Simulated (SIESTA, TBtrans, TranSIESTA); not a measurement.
# 1 layer of Ag in Ta(110), on the host's in-plane sites: electron transport, first of a series, part 4 of 4

How does the conductance change along a series of junctions, the first being 1 layer of Ag in Ta(110), on the host's in-plane sites? The current runs along the third cell vector; the first and last atoms are layers of the leads.

SIESTA 5.4.2, TranSIESTA 5.4.2 and TBtrans 5.4.2; PBEsol, numerical atomic orbitals (DZP), PseudoDojo norm-conserving files converted to PSML; Green functions with half-infinite leads (the session's first sound run).

So far, conductance (G₀): step 4 (T(E) at 0 V, 14 atoms, case layers 1) 0.511; step 6 (2 layers of Ag in Ta(110), on the host's in-plane sites, case …) 0.545; step 8 (16 atoms, case layers 3) 0.418; step 10 (16 atoms, case layers 4) 0.369; step 12 (18 atoms, case layers 5) 0.379.

### Step 14. T(E) at 0 V, 18 atoms, case layers 6

This step: PBEsol, numerical atomic orbitals (DZP), PseudoDojo norm-conserving files converted to PSML; open system by non-equilibrium Green functions (TBtrans 5.4.2).

TBT.fdf

```
TS.Voltage 0 eV
%block TBT.k
  16 0 0 0.0
  0 18 0 0.0
  0 0 1 0.0
%endblock TBT.k
%block TBT.Contour.line
  from -1.02 eV to 1.02 eV
  delta 0.04 eV
  method mid-rule
%endblock TBT.Contour.line
TBT.T.Bulk true
TBT.DOS.Gf true
TBT.T.Eig 0
TBT.Elecs.Eta 0.0001 eV
%include DEV.fdf
```

Command:

```sh
OMP_NUM_THREADS=1 mpirun -n 4 tbtrans TBT.fdf > s5.tbt0.out
```

What it wrote:

```text
[set-up: chosen lines alone; mixer, timer, moment and ruler lines and repeats of a warning are left out throughout]
                           *  WELCOME TO TBtrans  *
reinit: Reading from file TBT.fdf
reinit: System Label: DEV
tbt: Number of transport k-points = 146
tbt: Electronic temperature (reference)             =  300.0000 K
tbt: No applied bias
tbt:           >> Electrodes <<
tbt: >> Left
tbt:   Chemical shift                               =    0.000000 eV
tbt:   Electronic temperature                       =  300.000000 K
[...]
tbt:   Electronic temperature                       =  300.000000 K
tbt:   Electrode self-energy imaginary Eta          =  0.1000E-03 eV
ts:              >> TBtrans contour <<
 Left principal cell is perfect!
 Right principal cell is perfect!
Region (10): [A]-device
  [ 5 -- 14 ]
  [ 1 -- 4 ]
  [ 5 -- 8 ]
  [ 15 -- 18 ]
  [ 11 -- 14 ]
Region (4): [TRI] device region
tbt: [memory] sum of electrode and sparse: 10.816 MB
tbt: Estimated file size of DEV.TBT.nc: 9.810 MB
[...]
Currents (ensure entire Fermi function window):
Left -> Right, V [V] / I [A]:  0.00000     V /  0.00000     A
Left -> Right, V [V] / P [W]:  0.00000     V /  0.00000     W
```

Elapsed: 96 s, on 4 MPI ranks of Arm Neoverse V1, shared host; peak memory 0.21 GiB.

One spin. Table of transmission by energy, zero at the Fermi level:

energy (eV), transmission and a bar from the least value:
```
   -1.000      0.231 ############
   -0.920      0.222 ###########
   -0.800      0.200 #########
   -0.720      0.222 ###########
   -0.600      0.240 #############
   -0.520      0.274 ################
   -0.440      0.267 ###############
   -0.320      0.367 #########################
   -0.240      0.414 ##############################
   -0.160      0.402 #############################
   -0.040      0.412 ##############################
    0.000      0.397 ############################
    0.040      0.375 ##########################
    0.160      0.319 #####################
    0.240      0.314 ####################
    0.320      0.287 #################
    0.440      0.265 ###############
    0.520      0.256 ##############
    0.600      0.218 ##########
    0.720      0.179 #######
    0.800      0.135 ##
    0.920      0.114 
    1.000      0.115
```

The conductance is 0.392 G0, 23 % under that of the case layers 1. Per area that is a resistance of 0.00257 Ω µm², or 2.01 fΩ m² once the contact resistance of the lead's 1.805 channels (thermal mean) is taken off.

### Step 15. Side by side

Results by setting:

```
    case  conductance (G₀)
layers 1            0.5114
layers 2            0.5454
layers 3            0.4181
layers 4            0.3689
layers 5            0.3794
layers 6            0.3918
```

The runs together. Table of transmission by energy, zero at the Fermi level:

```
energy (eV)  layers 1  layers 2  layers 3  layers 4  layers 5  layers 6
     -1.000     0.443     0.252     0.216     0.298     0.195     0.231
     -0.920     0.442     0.275     0.211     0.319     0.210     0.222
     -0.880     0.450     0.287     0.218     0.295     0.218     0.212
     -0.800     0.427     0.298     0.212     0.272     0.213     0.200
     -0.680     0.425     0.321     0.208     0.262     0.250     0.215
     -0.600     0.419     0.328     0.207     0.251     0.268     0.240
     -0.520     0.472     0.374     0.240     0.289     0.318     0.274
     -0.400     0.516     0.501     0.301     0.306     0.343     0.297
     -0.280     0.572     0.605     0.392     0.395     0.364     0.410
     -0.200     0.553     0.623     0.407     0.410     0.361     0.409
     -0.120     0.553     0.591     0.428     0.415     0.398     0.405
      0.000     0.513     0.546     0.417     0.361     0.377     0.397
      0.120     0.456     0.469     0.414     0.332     0.357     0.339
      0.200     0.424     0.405     0.388     0.308     0.333     0.308
      0.280     0.404     0.371     0.366     0.292     0.314     0.301
      0.400     0.356     0.326     0.306     0.303     0.283     0.269
      0.520     0.328     0.298     0.278     0.274     0.283     0.256
      0.600     0.312     0.244     0.255     0.223     0.244     0.218
      0.680     0.295     0.205     0.223     0.201     0.199     0.183
      0.800     0.251     0.172     0.166     0.145     0.154     0.135
      0.920     0.219     0.132     0.131     0.123     0.136     0.114
      1.000     0.231     0.136     0.117     0.118     0.126     0.115
```

### Step 16. The series

This step: conductance over a series of junctions (SIESTA post-processed).

The members are gathered to read the trend.

Table of conductance by layers:

```
layers  conductance (G0 = 2e²/h, a cell)
  1.00                             0.511
  2.00                             0.545
  3.00                             0.418
  4.00                             0.369
  5.00                             0.379
  6.00                             0.392
```

### Step 17. What came out

| Quantity | Value |
| --- | --- |
| conductance, layers 1 | 0.511 G₀ |
| conductance, layers 6 | 0.392 G₀ |

**Reading.** The conductance goes from 0.511 to 0.392 G0 as the number of layers goes from 1 to 6, not monotonically: its largest value, 0.545 G0, lies at 2 and its least, 0.369 G0, at 4. In the case layers 1 the junction passes 28 % of what the lead's channels allow. The geometry stands as built, unrelaxed; at zero bias the first case bears forces up to 0.77 eV/Å on atoms away from the electrode layers. In the case layers 4 T(E) doesn't run one way near the Fermi level; it lies from 0.35 to 0.41 within 0.08 eV. The transverse mesh and the energy step were not refined, so the conductance is not shown to be converged. TranSIESTA warns that the electrodes have fewer than the 20 k-points along the current that it recommends. The film keeps the host's in-plane lattice and layer stacking, a strained phase that need not be stable. bcc stacking is not the stable structure of Ag, so the film is a hypothetical or metastable phase. Spin-orbit coupling is left out. Of the session's 22 records, 8 are not shown: repeated electrode runs and relaxations, cycles of the same form as earlier ones, some side tests of settings, or summaries that rest on unsound runs.

[Logs are printed without paths, hosts, clocks, repeated set-up lines and the standing remarks that a program may print on its own settings, such as how far it seeks lower states.]

[Hosts, paths, dates, database ids (printed as entryN), source tags and the programs' standing remarks are cut or masked in the printed files.]

[The hand estimate by Mott's formula is printed only where it lies within 25 % of the full integral.]
